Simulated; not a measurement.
# Phonons of Ta2V in the C11b ordering, part 2 of 3

Question: is the lattice of Ta2V in the C11b ordering stable, and if so, what are its coupling constant and resistivity?

DFT PBE, scalar-relativistic, plane waves, PAW.

So far. Step 2 (Rough relaxation): The largest force is now 8.6e-5 eV/Å and the largest stress component 0.16 GPa. Step 3 (Relaxing cell and atoms): The largest force is now 9.9e-4 eV/Å and the largest stress component 0.014 GPa. The relaxed cell has a = 3.209, c = 9.745 Å (conventional setting).

The structure was built from a prototype and need not be the compound's stable phase.

### 4. Tight relaxation

Phonons are second derivatives about the minimum, so the remaining forces must be small: the thresholds are tightened.

Contents of input.yaml:

```yaml
crystal:
  lattice:
    - [3.208813329, 0.0, 0.0]
    - [0.0, 3.208813329, 0.0]
    - [1.6044066645, 1.6044066645, 4.8724108183]
  atoms:
    - { symbol: V, position: [0.0, 0.0, 0.0] }
    - { symbol: Ta, position: [0.6587598133, 0.6587598133, 0.6824803733] }
    - { symbol: Ta, position: [0.3412401867, 0.3412401867, 0.3175196267] }
kpoints:
  mp_grid: { grid: [10, 10, 10] }
hamiltonian:
  xc: pbe
scf:
  occupations: { method: methfessel_paxton, width: 0.2 }
output:
  forces: true
  stress: true
  eigenvalues: true
relax:
  adjacent_minimum: "off"
  f_tol: 0.001
  max_steps: 60
  cell: { stress_tol: 0.01 }
```

Command:

```bash
$ dft run input.yaml --threads 4 --pin off --max-ram 8192MiB --backend cpu --events-out ev --progress --plain --runs-dir out
```

Numbers of over 12 decimals in the logs are rounded to 6 here.

Log:

```text
[the first part of the log is left out]
  E_vxc        = -573.128698  (∫ρ·V_xc dr)
  E_paw        = -17906.033780  (= ΣΔE_a)
  E_vpaw       = -423.787797  (= ΣTr[D̂ρ^β])
  E_aug_tail   = 0.000541  (compensation charges beyond the density's cutoff)
  E_ewald      = -4116.954177
  E_smearing   = 0.003181  (= −TS)
  E_closure    = 0.000000  (closes the sum)
  Σ components = -22776.846563   (vs F -22776.846563, Δ=0.00e0)
--- Forces (eV/Å), atoms counted from 1 ---
  atom   1  V      0.00000000    -0.00000000     0.00000000
[...]
0.000000       0.000832       0.000000
        0.000000       0.000000      -0.000520
  P = ⅓ Tr σ = 0.0004 GPa (0.004 kbar)
--- Band table (eV; the first three rows and the last of 102) ---
[...]
--- Relaxed structure (3 steps of the walk, 3 accepted, 1 SCFs on fresh bases) ---
[...]
cell:  # Å, volume = 50.1700 Å³
    - [3.209170, 0, 0.0]
    - [0, 3.209170, 0.0]
    - [1.604585, 1.604585, 4.871454]
  atoms:
    - { symbol: V, position: [0, 0, 0] }
    - { symbol: Ta, position: [0.658775, 0.658775, 0.682449] }
    - { symbol: Ta, position: [0.341225, 0.341225, 0.317551] }
```

Elapsed: 6.1 s, on 4 threads of Intel Xeon Platinum 8488C (Sapphire Rapids), shared host; peak memory 0.5 GiB.

Little changed from the start: no atom moved by 0.005 Å and no cell edge by 0.1 %.

This step gave:

- pressure: 3.81e-4 GPa

The largest force is now 4.3e-4 eV/Å and the largest stress component 8.3e-4 GPa, small enough for phonons.

### 5. Lattice stability: q 2×2×2, k 6×6×6

Before any scattering is computed, the phonons show whether the structure is a minimum.

Contents of input.yaml:

```yaml
crystal:
  lattice:
    - [3.2091704687, 0.0, 0.0]
    - [0.0, 3.2091704687, 0.0]
    - [1.6045852343, 1.6045852343, 4.8714542383]
  atoms:
    - { symbol: V, position: [0.0, 0.0, 0.0] }
    - { symbol: Ta, position: [0.6587753645, 0.6587753645, 0.6824492709] }
    - { symbol: Ta, position: [0.3412246355, 0.3412246355, 0.3175507291] }
kpoints:
  mp_grid: { grid: [6, 6, 6] }
hamiltonian:
  xc: pbe
scf:
  occupations: { method: methfessel_paxton, width: 0.2 }
output:
  eigenvalues: true
phonons:
  method: dfpt
  qmesh: [2, 2, 2]
  temperatures: { t_max: 1000, t_step: 50 }
  qpath:
    path:
      - [[0.0, 0.0, 0.0], [0.5, 0.5, 0.5], [0.5, 0.5, 0.75], [0.5, 0.0, 0.5], [0.0, 0.0, 0.0], [0.0, 0.0, 0.5], [0.44575267, 0.0, 0.72287634]]
      - [[0.55424733, 0.0, 0.27712366], [0.0, 0.0, 0.0]]
      - [[0.5, 0.5, 0.5], [0.55424733, 0.44575267, 0.5]]
      - [[0.44575267, 0.44575267, 0.94575267], [0.0, 0.0, 0.5]]
    npoints: 10
```

Log:

```text
[...]
Crystal: 3 atoms, lattice volume = 50.170 Å³
Basis set: ecut = 420 eV, 965 PW (Γ), exchange–correlation on 72×72×72 points (8 copies of the dense FFT grid, shifted against one another)
Bands: 24, of which v1, the nominal top of the filled ones, is band 20 counted from 1 (19 counted from 0)
Symmetry: 16 space group operations
k-points: 30 of 216
[...]
SCF iter   1: F=—  HF=-22776.836412 eV  |F-HF|=—  |Δ(HF+E_count)|=         —  Δρ=1.68e-2  dr2=2.64e-1  ethr=1.77e-3  ⟨swp⟩=4.5  Hψ=2938  notcnv=0
[...]
SCF iter   9: F=-22776.818069 eV  HF=-22776.818069 eV  |F-HF|=0.00e0  |Δ(HF+E_count)|=  3.64e-11  S|Δr|=    0.00e0  Δρ=7.20e-8  dr2=2.48e-12  ethr=1.00e-12  ⟨swp⟩=4.8  Hψ=3142  notcnv=0
SCF 1 converged in 9 iterations: F = -22776.818069 eV  dr2 = 2.48e-12
[...]
phonons: the bands overlap, so this run is a metal and interpolates without the dipole-dipole term. If the crystal is really an insulator or semiconductor, its LO-TO splitting is missing
NSCF: frozen V_eff on 30 k-points
[...]
DFPT response loops at q = (0, 0, 0) (fractional): preconditioner auto → Kerker (q_TF=auto, 2.616 Å⁻¹) (partly filled bands, converged f_vac=0.000); β = 1.00, the filter's whole step (`scf.mixing.beta` (0.50) is not read by the response loops under this deck's `scf.mixing.preconditioner`; to damp them name `kerker` or `kerker_dos`, under which they read `scf.mixing.beta`, and type it under 1.00, their step now; both keys bind the ground state too); Broyden in place of MSR1
[...]
SCF converged after 9 iterations
Stability not checked: this state was not tested for a lower state beside it, because cold or Methfessel-Paxton smearing, or corrected tetrahedra, fill the levels in a way that the test cannot read (fill_not_monotonic; see scf.lower_state_search)
Free energy (F): -22776.818069 eV
[...]
Internal energy: -22776.801459 eV  (E = F + TS)
E sigma→0 (E₀):  -22776.813916 eV
Entropy (-TS):   -0.016610 eV (-5.537 meV/atom)
Fermi energy:    17.817705 eV
[...]
--- Band table (eV; the first three rows and the last of 30) ---
  k-point 0: bands = [... 16 lower, 15.7389, 18.3694, 18.3694, 18.3923, 19.9355, 19.9355, 20.5089, 20.5089]
  k-point 1: bands = [... 16 lower, 16.4898, 18.3522, 18.3522, 18.4720, 19.2735, 19.2735, 20.6213, 20.9299]
  k-point 2: bands = [... 16 lower, 17.5611, 18.3359, 18.3359, 18.6679, 18.7042, 18.7042, 19.8192, 20.6285]
  k-point 29: bands = [... 16 lower, 16.5819, 16.9207, 17.0254, 18.2565, 19.0319, 20.2382, 20.2417, 21.4993]
--- Phonons (Γ-DFPT): 4 representative perturbations + reference (Σ response iterations 12) ---
  ASR residual: 1.806e-5 → 0.000e0 eV/Å²; symmetrization residual: 3.267e-6 eV/Å²
  ASR residual per site (eV/Å²): 1.81e-5 1.54e-5 1.54e-5
  Γ frequencies (cm⁻¹): 0.00 0.00 0.00 125.66 125.66 151.38 173.75 194.74 194.74
--- Phonons (arbitrary-q DFPT): 4 irreducible q on the 2×2×2 mesh ---
  q = [0.0000, 0.0000, 0.0000] (star 1, of the zone-centre solve; hermiticity 7.37e-7, symmetrization 1.26e-10): -0.00 -0.00 0.00 125.66 125.66 151.38 173.75 194.74 194.74
  q = [0.0000, 0.0000, -0.5000] (star 1, 4 solved perturbations in 152 linear systems a pass and spin channel, the states on 46 of 216 k-point pairs; hermiticity 2.55e-4, symmetrization 4.22e-5): 36.10 36.10 71.26 71.26 114.88 125.30 190.60 200.99 200.99
  q = [0.0000, -0.5000, 0.0000] (star 4, 6 solved perturbations on 68 of 216 k-point pairs; hermiticity 1.03e-6, symmetrization 9.76e-11): 90.28 96.55 103.87 108.63 112.24 122.09 135.80 192.86 206.25
[...]
sum rule: each row above includes the acoustic sum rule's correction from the zone centre's row sums; it moved no ω² by more than (0.31 cm⁻¹)²
  mesh force constants: q→R imaginary residual 1.39e-17; ASR residual 1.806e-5 → 0.000e0 eV/Å²; symmetrization residual 1.243e-14 eV/Å²
  interpolated dispersion: 94 rows × 9 modes
  density of states and harmonic sums: on the 20×20×14 q-mesh, interpolated from the force constants of a 2×2×2 supercell (no non-analytic term)
  largest difference from the sums on the solved wave vectors: F 7.70e-2 eV, S 1.09e-4 and C_V 3.21e-5 eV/K
  zero-point energy: 0.071384 eV/cell   skipped modes (ω ≤ 0): 9, of them read as no rigid motion or as one in doubt: 6 (2.143e-3 modes/cell left out, lowest -6.33 cm⁻¹)   left out of the sums: 2.98e-4 of the cell's modes: C_V's classical limit lies that fraction below 3 k_B per atom; for a crystal, a wire or a layer, F and S can be off by more, and a phonons.interpolated_qmesh denser along its periods is the remedy for the sampling
```

Elapsed: 31 s, on 4 threads; peak memory 0.68 GiB; 1.8 min of CPU time.

Numbers from this step:

| Item | Value |
| --- | --- |
| zero point energy | 0.07138 eV/cell |
| share of imaginary modes in the plain interpolation between solved wavevectors | 2.00e-4 |
| highest frequency, solved or plainly interpolated | 209 cm⁻¹ |
| Debye temperature (second moment) | 252 K |

Solved on the 2×2×2 mesh alone; all other wavevectors are interpolated. Phonon branches along the path, in cm⁻¹:

```
     point  branch 1  branch 2  branch 3  branch 4  branch 5  branch 6  branch 7  branch 8  branch 9
         Γ         0         0         0       126       126       151       174       195       195
   halfway        79        79        92       120       122       126       151       196       196
         X        83        94        95       107       110       113       177       186       208
   halfway        85        85        93       111       112       115       178       184       208
         P        79        89        89       112       112       120       181       181       207
   halfway        90        99       100       108       115       125       163       188       194
         N        90        96       104       109       112       122       136       193       206
   halfway        50        52        89       120       126       135       150       194       203
         Γ         0         0         0       126       126       151       174       195       195
   halfway         6         6        70       104       104       144       183       198       198
         M        36        36        71        71       115       125       191       201       201
   halfway        68        72        82       104       115       119       168       195       201
         S        89        95       107       111       116       119       134       194       203
jump to S0        89        95       107       111       116       119       134       194       203
   halfway        48        54        97       124       127       132       144       192       206
         Γ         0         0         0       126       126       151       174       195       195
 jump to X        83        94        95       107       110       113       177       186       208
   halfway        84        94        95       106       111       113       177       186       207
         R        85        95        95       105       111       115       177       186       205
 jump to G        85        95        95       105       111       115       177       186       205
   halfway        80        84        88       113       116       117       168       190       196
         M        36        36        71        71       115       125       191       201       201
```

The phonon branches as a text plot (rows in cm⁻¹; labels by their first letter):

```
    205 |         *****   *******       *****  ******  *       **
    196 |******* *     * * *************  ******   **** * ******
    187 |       ***** *****           *****     ***    ******  **
    178 |*      *********           **     *           ****   *
    169 | **                     ***                 **    ***
    160 |   *  *                            *       *
    151 |**  **          *      * ****             * **
    142 |  **                  * *    **     *     **
    133 |    *            *******            ******
    124 |*******     ***** **********   *** *  ********  ***   **
    115 |      *************** *     *  ******** *     **********
    106 |       ****    ***** *       *       *** *    ***   *
     97 |      ******  ******* *       *   * * *       ****   *
     88 |     ************ ***  *      *  * *****      ******* *
     79 |    **     ***       *           ***   ** *        * ***
     70 |    *                *       * **       **          *  *
     61 |   **                 * *         *      * *         *
     52 |                       *         *                    *
     43 |  **                     *  *             * *          *
     34 |                        *      **         **
     25 | **                     *     *            ***
     16 |                         ***                *
      7 | *                        *  *               *
     -2 |*                          **
         Γ         X P      N       Γ   M     S|S    Γ|R|G      M
```

Lowest modes at the softest wavevector of the mesh. Modes at q = (0.000, 0.000, 0.500), with each element's share of the kinetic energy:

```
mode  frequency (cm⁻¹)  V %  Ta %
   1              36.1    0   100
   2              36.1    0   100
   3              71.3   33    67
   4              71.3   33    67
   5             114.9    0   100
   6             125.3   27    73
```

Displacements in mode 1 (36.1 cm⁻¹), the largest set to 1, in the home cell (x, y, z of the real part, then of the imaginary part):
```
V1   0.00  0.00  0.00  0.00  0.00  0.00
Ta2  0.08 -1.00  0.00  0.17  0.01  0.00
Ta3  0.08 -1.00  0.00  0.17  0.01  0.00
```

Displacements in mode 6 (125.3 cm⁻¹), the largest set to 1, in the home cell:
```
V1   0.00  0.00  1.00
Ta2  0.00  0.00 -0.62
Ta3  0.00  0.00  0.62
```

Phonopy on the run's constants, 19x19x11 mesh, Gaussian sigma 2.0 cm⁻¹. The modes by wavenumber; read off at these points; values in 1/cm⁻¹/cell:

```
wavenumber (cm⁻¹)       Ta        V
            -15.0        0        0
            -10.0   3.6e-5   1.3e-6
             -5.0   3.2e-4   4.7e-5
              0.0   1.4e-4   2.0e-5
              5.0   7.7e-5   1.0e-5
             10.0  0.00119   1.6e-4
             15.0  0.00111   1.5e-4
             20.0  0.00365   4.8e-4
             25.0  0.00346   4.3e-4
             30.0  0.00444   5.4e-4
             35.0  0.00688   7.8e-4
             40.0  0.00817   8.4e-4
             45.0  0.00974  0.00102
             50.0   0.0110  0.00115
             55.0   0.0129  0.00121
             60.0   0.0161  0.00157
             65.0   0.0194  0.00171
             70.0   0.0194  0.00170
             75.0   0.0285  0.00255
             80.0   0.0408  0.00356
             85.0   0.0762  0.00508
             90.0    0.112  0.00546
             95.0   0.0927  0.00406
            100.0   0.0701  0.00344
            105.0   0.0587  0.00363
            110.0   0.0896  0.00981
            114.3    0.138   0.0131
            115.0    0.138   0.0124
            120.0    0.115  0.00960
            125.0    0.109   0.0106
            130.0   0.0488  0.00665
            135.0   0.0244  0.00878
            140.0   0.0101   0.0111
            145.0  0.00716  0.00862
            150.0  0.00465   0.0156
            155.0  0.00314   0.0164
            160.0  0.00352   0.0147
            165.0  0.00334   0.0165
            170.0  0.00329   0.0151
            175.0  0.00205   0.0124
            180.0  0.00183   0.0289
            185.0  0.00224   0.0427
            190.0  0.00603   0.0832
            195.0   0.0146    0.114
            196.3    0.017    0.116
            197.8   0.0184    0.110
            200.0   0.0147   0.0855
            205.0  0.00253   0.0325
            210.0   3.1e-4  0.00449
            215.0        0   1.3e-5
            220.0        0        0
```

No LO-TO term; unit eigenvectors of the mass-weighted matrix. Modes at Γ, with each element's share of the kinetic energy:

```
mode  frequency (cm⁻¹)  symmetry  V %  Ta %
   1               0.0   unnamed   12    88
   2               0.0   unnamed   12    88
   3               0.0   unnamed   12    88
   4             125.7        Eg    0   100
   5             125.7        Eg    0   100
   6             151.4       A1g    0   100
   7             173.7       A2u   88    12
   8             194.7        Eu   88    12
   9             194.7        Eu   88    12
```

Displacements in mode 4 (125.7 cm⁻¹), the largest set to 1:
```
V1   0.00  0.00  0.00
Ta2 -0.28  1.00  0.00
Ta3  0.28 -1.00  0.00
```

Displacements in mode 7 (173.7 cm⁻¹), the largest set to 1:
```
V1   0.00  0.00  1.00
Ta2  0.00  0.00 -0.14
Ta3  0.00  0.00 -0.14
```

Among the solved wavevectors the lowest mode, translations apart, is 36.1 cm⁻¹, so these are real on this k mesh.

### 6. Resistivity: q 2×2×2, k 6×6×6, scattering 8×8×8

The cheapest meshes give a first estimate and the cost of a run.

input.yaml, as its differences from that of step 5:

```diff
@@ -28 +28,5 @@
     npoints: 10
+  electrical_resistivity:
+    mesh: [8, 8, 8]
+    temperatures: [20.0, 50.0, 77.0, 100.0, 150.0, 200.0, 300.0, 400.0, 600.0, 800.0]
+  electron_occupations: "off"
```

Log:

```text
[the first part of the log is left out]
  E_nonlocal   = -15.844347
  E_hartree    = 827.458408
  E_xc         = -567.116093
  E_vxc        = -573.129774  (∫ρ·V_xc dr)
  E_paw        = -17906.080963  (= ΣΔE_a)
  E_vpaw       = -423.857132  (= ΣTr[D̂ρ^β])
  E_aug_tail   = 0.000541  (compensation charges beyond the density's cutoff)
  E_ewald      = -4116.954177
  E_smearing   = -0.016610  (= −TS)
  E_closure    = -0.000000  (closes the sum)
  Σ components = -22776.818069   (vs F -22776.818069, Δ=0.00e0)
--- Band table (eV; the first three rows and the last of 30) ---
  k-point 0: bands = ["-49.2820", "-49.1791", "-45.6414", "-19.5431", "-19.4728", "-19.4728", "-16.1184", "-15.8178", "-15.8178", "-15.4715", "-15.4715", "-15.4418", "10.2634", "14.6112", "15.4366", "15.7091", "15.7389", "18.3694", "18.3694", "18.3923", "19.9355", "19.9355", "20.5089", "20.5089"]
  k-point 1: bands = ["-49.2795", "-49.1816", "-45.6415", "-19.5416", "-19.4732", "-19.4732", "-16.0820", "-15.8172", "-15.8172", "-15.4833", "-15.4714", "-15.4714", "10.5178", "14.3379", "14.8840", "15.3683", "16.4898", "18.3522", "18.3522", "18.4720", "19.2735", "19.2735", "20.6213", "20.9299"]
  k-point 2: bands = ["-49.2741", "-49.1871", "-45.6416", "-19.5384", "-19.4739", "-19.4739", "-15.9880", "-15.8159", "-15.8159", "-15.5875", "-15.4713", "-15.4713", "11.2275", "13.6035", "14.4721", "14.6710", "17.5611", "18.3359", "18.3359", "18.6679", "18.7042", "18.7042", "19.8192", "20.6285"]
  k-point 29: bands = ["-49.2115", "-49.2022", "-45.6304", "-19.5664", "-19.5646", "-19.5154", "-16.1404", "-16.1298", "-15.8370", "-15.6433", "-15.6327", "-15.6249", "14.0826", "14.7324", "15.7856", "16.1108", "16.5819", "16.9207", "17.0254", "18.2565", "19.0319", "20.2382", "20.2417", "21.4993"]
--- Phonons (Γ-DFPT): 4 representative perturbations + reference (Σ response iterations 17) ---
  ASR residual: 2.202e-5 → 0.000e0 eV/Å²; symmetrization residual: 2.943e-8 eV/Å²
  ASR residual per site (eV/Å²): 2.20e-5 1.75e-5 1.75e-5
  Γ frequencies (cm⁻¹): 0.00 0.00 0.00 125.66 125.66 151.38 173.75 194.74 194.74
--- Phonons (arbitrary-q DFPT): 4 irreducible q on the 2×2×2 mesh ---
  q = [0.0000, 0.0000, 0.0000] (star 1, of the zone-centre solve; hermiticity 6.64e-9, symmetrization 1.26e-10): -0.00 -0.00 -0.00 125.66 125.66 151.38 173.75 194.74 194.74
  q = [0.0000, 0.0000, -0.5000] (star 1, 4 solved perturbations in 152 linear systems a pass and spin channel, the states on 46 of 216 k-point pairs; hermiticity 1.92e-4, symmetrization 4.39e-5): 36.10 36.10 71.26 71.26 114.88 125.30 190.60 200.99 200.99
  q = [0.0000, -0.5000, 0.0000] (star 4, 6 solved perturbations on 68 of 216 k-point pairs; hermiticity 1.96e-8, symmetrization 9.76e-11): 90.28 96.55 103.87 108.63 112.24 122.09 135.80 192.86 206.25
  q = [-0.5000, -0.5000, 0.0000] (star 2, 4 solved perturbations in 228 linear systems a pass and spin channel, the states on 68 of 216 k-point pairs; hermiticity 1.31e-8, symmetrization 2.01e-9): 83.21 93.93 94.97 106.85 110.15 112.76 176.80 185.77 208.24
  sum rule: each row above includes the acoustic sum rule's correction from the zone centre's row sums; it moved no ω² by more than (0.34 cm⁻¹)²
  mesh force constants: q→R imaginary residual 1.39e-17; ASR residual 2.202e-5 → 0.000e0 eV/Å²; symmetrization residual 1.243e-14 eV/Å²
  interpolated dispersion: 94 rows × 9 modes
  density of states and harmonic sums: on the 20×20×14 q-mesh, interpolated from the force constants of a 2×2×2 supercell (no non-analytic term)
  largest difference from the sums on the solved wave vectors: F 7.70e-2 eV, S 1.09e-4 and C_V 3.21e-5 eV/K
  zero-point energy: 0.071384 eV/cell   skipped modes (ω ≤ 0): 9, of them read as no rigid motion or as one in doubt: 6 (2.143e-3 modes/cell left out, lowest -6.33 cm⁻¹)   left out of the sums: 2.98e-4 of the cell's modes: C_V's classical limit lies that fraction below 3 k_B per atom; for a crystal, a wire or a layer, F and S can be off by more, and a phonons.interpolated_qmesh denser along its periods is the remedy for the sampling
Error: electrical resistivity: the mode of lowest frequency at the wavevector [0.0000, 0.0000, 0.1250] is imaginary, -5.97 cm⁻¹ (written negative): every mode at the wavevectors of the force constants' own supercell is real, and this one is interpolated between them; take force constants of more repeats (phonons.supercell, under dfpt phonons.qmesh), or, with a block electrical_resistivity or superconductivity, name a file of force constants under which the crystal is stable (phonons.electron_phonon_force_constants)
The harmonic force constants that this run solved are whole in <dir>
```

Run time: 37 s. Hardware: 4 threads; peak memory 0.69 GiB.

The run ended with an error.

The program's message: “electrical resistivity: the mode of lowest frequency at the wavevector [0.0000, 0.0000, 0.1250] is imaginary, -5.97 cm⁻¹ (written negative): every mode at the wavevectors of the force constants' own s …”

The run stops because a mode is imaginary on the scattering mesh, where no scattering rate is defined; denser k meshes, other smearings and, between solved wavevectors, finer q meshes show whether the instability is real.

(Part 2 of 3 ends here.)

[Logs are printed without paths, hosts, clocks, repeated set-up lines and the standing remarks that a program may print on its own settings, such as how far it seeks lower states.]

[Hosts, paths, dates, database ids (printed as entryN), source tags and the programs' standing remarks are cut or masked in the printed files.]
